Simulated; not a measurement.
# Cd/MgO/TaN: the effect of an inserted layer, part 8 of 8

Aim: how does a layer inserted at one face change the conductance of Cd/MgO/TaN? The lower electrode is Cd hcp(0001), the upper one TaN rock salt(111); the barrier is MgO rock salt(111) (O and O faces). In the first transport cell, after relaxation, the nearest pair of electrode and barrier is Cd–O at 2.04 Å, along the normal, at the lower face and N–O at 3.13 Å, at a slant, too long for a bond, at the upper one. A gap without bonds adds to the barrier. Added layers are forced onto the same net, whatever their own spacing. All share a net of side 3.03 Å, which strains the lower electrode by +0.0 %, the upper one by -3.0 % and the barrier by +0.8 %, against typed lattice constants near PBE's. The first steps treat the bulk electrodes alone.

PBE DFT, plane waves, PAW files (the session's first sound run).

So far, transmission at the Fermi level (a spin, zone mean): step 5 (T(E) of the junction, inserted clean, atomic planes in the barrier 7) 0.0932; step 6 (conductance on a fine mesh, inserted clean, atomic planes in the barrier 7) 0.0649; step 8 (the open system: T(E), inserted 1 monolayer of Ag at the left face, gap between …) 0.0395; step 9 (conductance on a fine mesh, inserted 1 monolayer of Ag at the left face, gap …) 0.0434; step 11 (T(E) of the junction, inserted 1 monolayer of Ru at the left face, gap betwee.

## 12. Conductance on a fine mesh, inserted 1 monolayer of Ru at the left face, gap between the electrodes 13.86 Å

Level of this step: PBE DFT, plane waves, PAW files; ballistic transmission by layer matching between semi-infinite leads.

The conductance of the changed junction, on the mesh and energies of the first conductance run.

input.yaml

```yaml
crystal:
  lattice:
    - [3.03, 0.0, 0.0]
    - [-1.515, 2.6240569735, 0.0]
    - [0.0, 0.0, 75.2512507854]
  atoms:
    - { symbol: Cd, position: [0.0, 0.0, 0.0930217096] }
    - { symbol: Cd, position: [0.33333333, 0.66666667, 0.1321071773] }
    - { symbol: Cd, position: [0.0, 0.0, 0.171192645] }
    - { symbol: Cd, position: [0.33333333, 0.66666667, 0.2102781127] }
    - { symbol: Cd, position: [0.0, 0.0, 0.2493635804] }
    - { symbol: Cd, position: [0.33333333, 0.66666667, 0.288449048] }
    - { symbol: Cd, position: [0.0, 0.0, 0.3275345157] }
    - { symbol: Cd, position: [0.33333333, 0.66666667, 0.3666199834] }
    - { symbol: Cd, position: [0.0, 0.0, 0.4057054511] }
    - { symbol: Cd, position: [0.33333333, 0.66666667, 0.4447909187] }
    - { symbol: Cd, position: [0.0, 0.0, 0.4798170789] }
    - { symbol: Ru, position: [0.33333333, 0.66666667, 0.5104619602] }
    - { symbol: O, position: [0.33333333, 0.66666667, 0.5351439266] }
    - { symbol: Mg, position: [0.66666667, 0.33333333, 0.5510573254] }
    - { symbol: O, position: [0.0, 0.0, 0.5659229993] }
    - { symbol: Mg, position: [0.33333333, 0.66666667, 0.5839529353] }
    - { symbol: O, position: [0.66666667, 0.33333333, 0.5983591364] }
    - { symbol: Mg, position: [0.0, 0.0, 0.6171845367] }
    - { symbol: O, position: [0.33333333, 0.66666667, 0.6295193896] }
    - { symbol: "N", position: [0.66666667, 0.33333333, 0.6640517789] }
    - { symbol: Ta, position: [0.0, 0.0, 0.6764765997] }
    - { symbol: "N", position: [0.33333333, 0.66666667, 0.6942074989] }
    - { symbol: Ta, position: [0.66666667, 0.33333333, 0.7119383982] }
    - { symbol: "N", position: [0.0, 0.0, 0.7296692975] }
    - { symbol: Ta, position: [0.33333333, 0.66666667, 0.7474001968] }
    - { symbol: "N", position: [0.66666667, 0.33333333, 0.7651310961] }
    - { symbol: Ta, position: [0.0, 0.0, 0.7828619954] }
    - { symbol: "N", position: [0.33333333, 0.66666667, 0.8005928947] }
    - { symbol: Ta, position: [0.66666667, 0.33333333, 0.8183237939] }
    - { symbol: "N", position: [0.0, 0.0, 0.8360546932] }
    - { symbol: Ta, position: [0.33333333, 0.66666667, 0.8537855925] }
    - { symbol: "N", position: [0.66666667, 0.33333333, 0.8715164918] }
    - { symbol: Ta, position: [0.0, 0.0, 0.8892473911] }
    - { symbol: "N", position: [0.33333333, 0.66666667, 0.9069782904] }
kpoints:
  mp_grid: { grid: [12, 12, 1] }
scf:
  occupations: { method: fermi_dirac, width: 0.1 }
  max_iter: 150
hamiltonian:
  xc: pbe
output:
  transmission:
    kmesh: [30, 30]
    e_range: [-0.26, 0.27]
    de: 0.0375
    leads: [[4, 6], [26, 28]]
```

The run is started by

```sh
$ dft run input.yaml --threads 4 --pin off --max-ram 10240MiB --backend cpu --events-out ev --progress --plain --runs-dir out
```

Numbers of over 12 decimals in the logs are rounded to 6 here.

What it wrote:

```text
[...]
Crystal: 34 atoms, lattice volume = 598.315 Å³
Basis set: ecut = 420 eV, 11543 PW (Γ)
Bands: 253, of which v1, the nominal top of the filled ones, is band 211 counted from 1 (210 counted from 0)
Symmetry: 6 space group operations
[...]
k-points: 19 of 144 (time reversal used)
[...]
channels       : 6.077778e-1 a spin
[...]
slowest decay  : 0.0171 /Å at (0.4667, 0.0000)
[...]
filled         : 5.3 meV under the level at which it is neutral
    channels       : 1.680000e0 a spin
[...]
slowest decay  : 0.0335 /Å at (0.3333, 0.3333)
  junction   : crystal 0 to crystal 1, 20.24 to 58.76 Å
    transmission   : 8.562719e-3 a spin
[...]
resistance     : 5.4504e-2 Ω µm² beyond half of each lead's own
[key lines of the parts left out:]
SCF converged after 123 iterations
Free energy (F): -177331.379223 eV
Fermi energy:    11.491734 eV
```

Run time: 20 min. Hardware: 4 threads of Arm Neoverse V1, shared host; peak memory 4.1 GiB.

One spin. Table of transmission, zone mean by energy, zero at the Fermi level:

```
energy (eV)  transmission, zone mean
     -0.260                   0.0664
     -0.223                   0.0901
     -0.185                   0.0499
     -0.147                    0.100
     -0.110                    0.104
     -0.072                   0.0689
     -0.035                   0.0197
      0.003                  0.00856
      0.040                  0.00862
      0.077                  0.00339
      0.115                  0.00215
      0.152                  0.00192
      0.190                   9.5e-4
      0.228                   8.8e-4
      0.265                   7.2e-4
```

G = 1.8e13 S/m² (1/G = 0.0556 Ω µm²), 0.32 times the clean junction, a change inside the error estimates. The largest error estimate is 276 %, from the leads' distance from neutrality. In the worse lead the potential repeats within 62 meV, which the program flags as too much for a lead, so G carries that doubt.

## 13. The runs side by side

This step: Conductance with and without an inserted layer.

No new run: the results side by side.

Ladder, by row:

```
                             level        run  G (S/m²)  resistance beyond half of each lead's own (Ω µm²)  core seconds
                             clean  converged   5.60e13                                            0.01674          1241
1 monolayer of Ag at the left face  converged   4.73e13                                            0.01999          1241
1 monolayer of Ru at the left face  converged   1.80e13                                             0.0545          4804
```

## 14. A check of the settings: output.transmission.kmesh = [18, 18]

This step: PBE DFT, plane waves, PAW files; ballistic transmission by layer matching between semi-infinite leads; changed: output.transmission.kmesh = [18, 18].

System of this step: Cd/MgO/TaN. The cell holds 33 atoms: 11 Cd, 4 O, 3 Mg, 8 N and 7 Ta. Its edges and angles: a = 3.030 Å, b = 3.030 Å, c = 73.045 Å, α = 90.0°, β = 90.0°, γ = 120.0°. Regions: left electrode, 11 atoms (11 Cd); barrier, 7 atoms (4 O and 3 Mg); right electrode, 15 atoms (8 N and 7 Ta). Vacuum lies along c.

This run repeats an earlier one, its twin (the spectrum run, 7 atomic planes between the electrodes, clean), with one setting changed (output.transmission.kmesh; files written aside). It is meant to test whether the mesh across the current is converged. Where the input is shown as a difference, that is against the step before, not the twin.

input.yaml

```yaml
crystal:
  lattice:
    - [3.03, 0.0, 0.0]
    - [-1.515, 2.6240569735, 0.0]
    - [0.0, 0.0, 73.0447611123]
  atoms:
    - { symbol: Cd, position: [0.0, 0.0, 0.0958316503] }
    - { symbol: Cd, position: [0.33333333, 0.66666667, 0.1360977869] }
    - { symbol: Cd, position: [0.0, 0.0, 0.1763639235] }
    - { symbol: Cd, position: [0.33333333, 0.66666667, 0.2166300601] }
    - { symbol: Cd, position: [0.0, 0.0, 0.2568961967] }
    - { symbol: Cd, position: [0.33333333, 0.66666667, 0.2971623334] }
    - { symbol: Cd, position: [0.0, 0.0, 0.33742847] }
    - { symbol: Cd, position: [0.33333333, 0.66666667, 0.3776946066] }
    - { symbol: Cd, position: [0.0, 0.0, 0.4179607432] }
    - { symbol: Cd, position: [0.33333333, 0.66666667, 0.4582268798] }
    - { symbol: Cd, position: [0.0, 0.0, 0.4943501099] }
    - { symbol: O, position: [0.0, 0.0, 0.5223278544] }
    - { symbol: Mg, position: [0.33333333, 0.66666667, 0.5365231493] }
    - { symbol: O, position: [0.66666667, 0.33333333, 0.5541232615] }
    - { symbol: Mg, position: [0.0, 0.0, 0.5706940083] }
    - { symbol: O, position: [0.33333333, 0.66666667, 0.5869639567] }
    - { symbol: Mg, position: [0.66666667, 0.33333333, 0.6053619711] }
    - { symbol: O, position: [0.0, 0.0, 0.6183679585] }
    - { symbol: "N", position: [0.33333333, 0.66666667, 0.6538844878] }
    - { symbol: Ta, position: [0.66666667, 0.33333333, 0.6667038106] }
    - { symbol: "N", position: [0.0, 0.0, 0.6849703136] }
    - { symbol: Ta, position: [0.33333333, 0.66666667, 0.7032368166] }
    - { symbol: "N", position: [0.66666667, 0.33333333, 0.7215033196] }
    - { symbol: Ta, position: [0.0, 0.0, 0.7397698226] }
    - { symbol: "N", position: [0.33333333, 0.66666667, 0.7580363257] }
    - { symbol: Ta, position: [0.66666667, 0.33333333, 0.7763028287] }
    - { symbol: "N", position: [0.0, 0.0, 0.7945693317] }
    - { symbol: Ta, position: [0.33333333, 0.66666667, 0.8128358347] }
    - { symbol: "N", position: [0.66666667, 0.33333333, 0.8311023377] }
    - { symbol: Ta, position: [0.0, 0.0, 0.8493688407] }
    - { symbol: "N", position: [0.33333333, 0.66666667, 0.8676353437] }
    - { symbol: Ta, position: [0.66666667, 0.33333333, 0.8859018467] }
    - { symbol: "N", position: [0.0, 0.0, 0.9041683497] }
kpoints:
  mp_grid: { grid: [12, 12, 1] }
scf:
  occupations: { method: fermi_dirac, width: 0.1 }
  max_iter: 150
hamiltonian:
  xc: pbe
output:
  transmission:
    kmesh: [18, 18]
    e_range: [-4, 2]
    de: 0.1
    leads: [[4, 6], [25, 27]]
  dos: { projected: true, e_range: [-6, 5], de: 0.05 }
  write_potential: true
  write_density: true
  volumetric_format: npy
```

What it wrote:

```text
[...]
Crystal: 33 atoms, lattice volume = 580.771 Å³
Basis set: ecut = 420 eV, 11225 PW (Γ)
Bands: 243, of which v1, the nominal top of the filled ones, is band 203 counted from 1 (202 counted from 0)
Symmetry: 6 space group operations
[...]
k-points: 19 of 144 (time reversal used)
[...]
SCF iter   1: F=—  HF=-171456.419830 eV  |F-HF|=—  |Δ(HF+E_count)|=         —  Δρ=2.45e-2  dr2=1.21e3  ethr=1.77e-3  ⟨swp⟩=7.1  Hψ=18433  notcnv=0  defer=111
[...]
SCF iter  20: F=-171453.486755 eV  HF=-171453.486755 eV  |F-HF|=4.75e-8  |Δ(HF+E_count)|=   1.80e-8  Δρ=2.25e-6  dr2=5.59e-8  ethr=2.47e-11  ⟨swp⟩=11.8  Hψ=20498  notcnv=0
SCF 1 converged in 20 iterations: F = -171453.486755 eV  dr2 = 5.59e-8
[...]
transmission: 247 of 2442 steps passed
transmission: 491 of 2442 steps passed
[...]
transmission: 2442 of 2442 steps passed
[...]
SCF converged after 20 iterations
Free energy (F): -171453.486755 eV
[...]
Internal energy: -171453.030696 eV  (E = F + TS)
E sigma→0 (E₀):  -171453.258725 eV
Entropy (-TS):   -0.456059 eV (-13.820 meV/atom)
Fermi energy:    11.238137 eV
[...]
--- Band table (eV; the first three rows and the last of 19) ---
  k-point 0: bands = [... 199 lower, 10.5600, 10.8016, 10.8016, 10.9292, 10.9292, 10.9796, 11.0769, 11.0769, ... 36 higher]
  k-point 1: bands = [... 199 lower, 10.6281, 10.6721, 10.7455, 10.7594, 10.9553, 11.0389, 11.1188, 11.1636, ... 36 higher]
  k-point 2: bands = [... 199 lower, 10.6462, 10.6940, 10.9093, 10.9369, 10.9371, 10.9862, 11.0139, 11.2718, ... 36 higher]
  k-point 18: bands = [... 199 lower, 11.7799, 11.8179, 11.8721, 11.9203, 12.1162, 12.1213, 12.1897, 12.1912, ... 36 higher]
--- Transmission ---
  basis      : 73 plane waves across, 66 finite elements along
  points     : 37, standing for a mesh of 18 x 18
[...]
channels       : 6.327160e-1 a spin
[...]
slowest decay  : 0.0374 /Å at (0.4444, 0.1111)
[...]
channels       : 1.722222e0 a spin
[...]
slowest decay  : 0.0309 /Å at (0.3333, 0.3333)
  junction   : crystal 0 to crystal 1, 20.24 to 56.55 Å
    transmission   : 4.469100e-2 a spin
[...]
```

Run time: 5.7 min. Hardware: 4 threads; peak memory 4.5 GiB; 22 min of CPU time.

Numbers from this step:

- free energy: -171453.4868 eV
- Fermi energy: 11.24 eV
- transmission at the Fermi level (a spin, zone mean): 0.04469
- channels of the lower lead: 0.6327
- channels of the upper lead: 1.722
- potential step in the lower lead: 64.3 meV
- potential step in the upper lead: 34.1 meV

One spin. Table of transmission, zone mean by energy, zero at the Fermi level:

```
energy (eV)  transmission, zone mean
      -4.00                  0.00188
      -3.70                  0.00891
      -3.50                   0.0852
      -3.40                   0.0297
      -3.10                  0.00559
      -2.90                   0.0291
      -2.70                   0.0529
      -2.60                   0.0254
      -2.30                   0.0565
      -2.00                   0.0192
      -1.70                   0.0520
      -1.40                   0.0447
      -1.10                   0.0927
      -0.90                   0.0368
      -0.70                   0.0599
      -0.60                   0.0528
      -0.30                  0.00665
       0.00                   0.0447
       0.30                   9.0e-4
       0.60                   2.0e-4
       0.90                   7.9e-5
       1.10                   4.4e-5
       1.40                   5.8e-5
       1.70                   9.7e-6
       2.00                   3.4e-6
```

One spin. Table of open channels, zone mean by energy, zero at the Fermi level:

```
energy (eV)  lower lead  upper lead
      -4.00       0.614       0.275
      -3.80       0.651       0.256
      -3.60       0.651       0.386
      -3.40       0.667       0.417
      -3.20       0.685       0.491
      -3.00       0.667       0.583
      -2.80       0.614       0.660
      -2.60       0.651       0.790
      -2.30       0.633       0.920
      -2.10       0.716       0.994
      -1.90       0.735        1.01
      -1.70       0.688        1.05
      -1.50       0.762        1.11
      -1.30       0.725        1.26
      -1.10       0.744        1.41
      -0.90       0.670        1.46
      -0.70       0.707        1.56
      -0.50       0.725        1.61
      -0.30       0.614        1.74
      -0.10       0.522        1.69
       0.00       0.633        1.72
       0.10       0.682        1.69
       0.30       0.756        1.69
       0.60       0.892        1.95
       0.80       0.873        1.99
       1.00        1.06        1.94
       1.20        1.05        2.05
       1.40        1.11        1.98
       1.60        1.18        1.82
       1.80        1.07        1.58
       2.00        1.22        1.66
```

Transmission over k1 and k2. At 0.0000 eV from the Fermi level; zeros and values more than six decades under the largest are shown at that floor.

log10 of the mean of each cell; the least values stand at a floor. Values, 12 rows by 16 columns:
```
-4.0 -6.4 -6.4 -6.4 -6.4 -6.4 -6.4 -6.4 -4.9 -4.0 -6.4 -4.1 -3.8 -3.7 -4.4 -6.4
-4.3 -6.4 -6.4 -3.4 -2.7 -2.5 -2.5 -3.0 -6.4 -6.4 -4.7 -4.0 -3.9 -4.2 -4.2 -3.8
-3.7 -6.4 -3.1 -2.0 -1.3 -0.7 -0.8 -0.8 -1.3 -2.0 -3.0 -4.2 -3.7 -3.8 -4.0 -3.7
-3.9 -6.4 -2.8 -1.2 -0.7 -0.5 -0.7 -0.6 -0.5 -0.7 -1.1 -2.7 -4.4 -3.9 -4.5 -4.1
-4.3 -6.4 -3.0 -1.2 -0.8 -0.7 -1.0 -1.2 -0.9 -0.9 -0.8 -0.9 -2.2 -3.8 -6.4 -4.3
-3.3 -6.4 -3.8 -2.0 -0.9 -0.6 -0.9 -0.9 -0.9 -1.0 -0.7 -0.6 -1.3 -2.5 -6.4 -4.3
-3.9 -4.0 -6.4 -3.4 -1.8 -0.7 -0.7 -1.0 -0.9 -1.1 -1.0 -0.6 -0.8 -1.6 -3.3 -6.4
-4.3 -6.4 -4.7 -4.5 -3.1 -1.4 -0.9 -0.5 -0.6 -0.8 -0.7 -0.5 -0.7 -1.2 -3.0 -6.4
-3.6 -3.7 -4.0 -3.7 -3.8 -4.6 -2.7 -1.7 -0.9 -0.7 -0.8 -0.7 -1.2 -1.9 -3.2 -6.4
-3.8 -3.7 -4.1 -4.1 -3.7 -3.9 -4.9 -3.4 -2.3 -1.6 -1.2 -1.4 -2.0 -2.7 -4.0 -6.4
-4.3 -6.4 -4.3 -3.8 -4.0 -4.6 -6.4 -4.3 -6.4 -6.4 -6.4 -6.4 -6.4 -6.4 -6.4 -6.4
-3.3 -4.0 -4.3 -3.8 -3.6 -3.9 -4.9 -3.8 -3.4 -4.0 -4.7 -4.0 -3.8 -4.0 -4.9 -4.0
```
Columns: k1 (b1) from -0.5 to 0.444; rows upwards: k2 (b2) from -0.5 to 0.444.

Open channels of the lower lead over k1 and k2. At 0.0000 eV from the Fermi level.

Ten even steps from '0' (0.00) to '9' (2.00):
```
900000000090055500
000000000000005500
500055555000555055
500555555550055555
500555555555005505
500555555555500500
000555555555550000
900555555555555009
900055555555555000
990055555555555500
000005555555555500
500500555555555500
550550055555555500
555555005555555500
555055500055555000
000550000000000000
900555009000000000
990555509990555509
```
Columns: k1 (b1) from -0.5 to 0.444; rows upwards: k2 (b2) from -0.5 to 0.444.

Open channels of the upper lead over k1 and k2. At 0.0000 eV from the Fermi level.

Ten even steps from '0' (0.00) to '9' (3.00):
```
333363633333333333
333366663333333333
633366366333633033
666666666666663333
636669999966636333
666369999996366633
336669999999666333
333669999999966333
333369999999996333
333366999999996633
333366699999996663
633666369999996366
633363666999996663
633336666666666666
633033633366366333
333333333336666333
333333333333636333
333666633333666633
```
Columns: k1 (b1) from -0.5 to 0.444; rows upwards: k2 (b2) from -0.5 to 0.444.

Projected DOS an atom over height of the atomic layer and energy from the Fermi level. Layers: Cd Cd Cd Cd Cd Cd Cd Cd Cd Cd Cd O Mg O Mg O Mg O N Ta N Ta N Ta N Ta N Ta N Ta N Ta N; projections on atoms miss part of the total, and the computed bands can run out at the top of the range; a column is the mean of 3 neighbouring layers, the last of those left over.

Ten even steps from '0' (0.00 states/eV) to '9' (1.82 states/eV), each cell a mean:
```
00000013231
00000003233
00000013233
00000045362
00000036362
00000024342
00000024243
00000033232
00000012232
01000213121
00021902121
00054702121
00034501111
11122301115
11121301013
11121310013
11122371001
11112240002
11110000002
11100010100
11100031111
11100022322
```
Columns: height of the atomic layer (Å) from 9.94 to 64.7 (not evenly spaced); rows upwards: energy from the Fermi level (eV) from -6 to 5.

The transmission at the Fermi level, both spins, is 0.0894 against 0.186 in the twin: a change of -52 %.

## 15. What came out

```json
{"conductance, clean": "5.6e13 S/m²", "conductance, 1 monolayer of Ag at the left face": "4.7e13 S/m²", "conductance, 1 monolayer of Ru at the left face": "1.8e13 S/m²"}
```

In words: With 1 monolayer of Ag at the left face the conductance is 0.85 times that of the clean junction, a change inside the error estimates. With 1 monolayer of Ru at the left face the conductance is 0.32 times that of the clean junction, a change inside the error estimates. The program's largest error estimate on these conductances is 276 %, from the leads' distance from neutrality, in the run that gave 1.8e13 S/m², so that value may be off by a large factor, and what is derived from it shares the doubt. In 3 of these 3 runs a lead's potential steps by more than 25 meV, which the program flags as too much. No spin-orbit coupling, phonons, disorder or image charges enter; the interfaces are ordered, one cell wide and lattice-matched by strain. Semilocal gaps are too small, which can bring a band edge of the barrier nearer to the Fermi level than it is.

[Logs are printed without paths, hosts, clocks, repeated set-up lines and the standing remarks that a program may print on its own settings, such as how far it seeks lower states.]

[Hosts, paths, dates, database ids (printed as entryN), source tags and the programs' standing remarks are cut or masked in the printed files.]
